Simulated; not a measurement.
# Calculated records

Some values are withheld and marked by numbers in brackets.

```xyz
18
Lattice="3.213 0.000 0.000 -1.606 2.783 0.000 0.000 0.000 52.234" Properties=species:S:1:pos:R:3 subject="6-layer 2H-MoSSe (2H stacking) in a perpendicular field" method="plane-wave DFT, PBE-D3(BJ), built-in PAW (and 1 further level or step)" program="unnamed code" settings_of_one_run="cutoff 420 eV, 18×18×1 k-mesh, Fermi-Dirac occupations, smearing width 0.02585 eV, 6 layers, stack 6-layer 2H-MoSSe (2H stacking), PAW set soft 2" cost="6 runs, 1.7 h in all on 4 threads of Arm Neoverse N1, shared host (the runs of this entry)" notes="The program’s warnings: xc potential rough in thin density. There is no gap over 0.03 eV, with or without the field. The main runs have no spin polarisation; a magnetic state could lie lower and would change these results. Spin-orbit coupling is left out, which matters for the bands of elements this heavy." gap_without_field="none" work_function_upper_face="5.80 eV" step_between_the_vacuum_levels="[1]" equivalent_conductor_thickness_atoms_held="36.2 Å"
Se    0.000    1.855    9.000
Mo    0.000    0.000   10.712
S     0.000    1.855   12.245
Se    0.000    0.000   15.207
Mo    0.000    1.855   16.918
S     0.000    0.000   18.448
Se    0.000    1.855   21.407
Mo    0.000    0.000   23.118
S     0.000    1.855   24.648
Se    0.000    0.000   27.606
Mo    0.000    1.855   29.317
S     0.000    0.000   30.847
Se    0.000    1.855   33.806
Mo    0.000    0.000   35.516
S     0.000    1.855   37.045
Se    0.000    0.000   39.992
Mo    0.000    1.855   41.701
S     0.000    0.000   43.234
```

Fill in the bracketed values.

[1] step between the vacuum levels (2H-MoSSe 6 layers, 2H (AA')): 2.14 eV. The two faces differ: the vacuum level above lies 2.14 eV higher than the one below.

[Logs are printed without paths, hosts, clocks, repeated set-up lines and the standing remarks that a program may print on its own settings, such as how far it seeks lower states.]

[Hosts, paths, dates, database ids (printed as entryN), source tags and the programs' standing remarks are cut or masked in the printed files.]

[Maps of the electrostatic potential energy from the program leave out the sawtooth potential of an applied field or a dipole correction, so their vacuum need not be flat; planar profiles and work functions include it.]
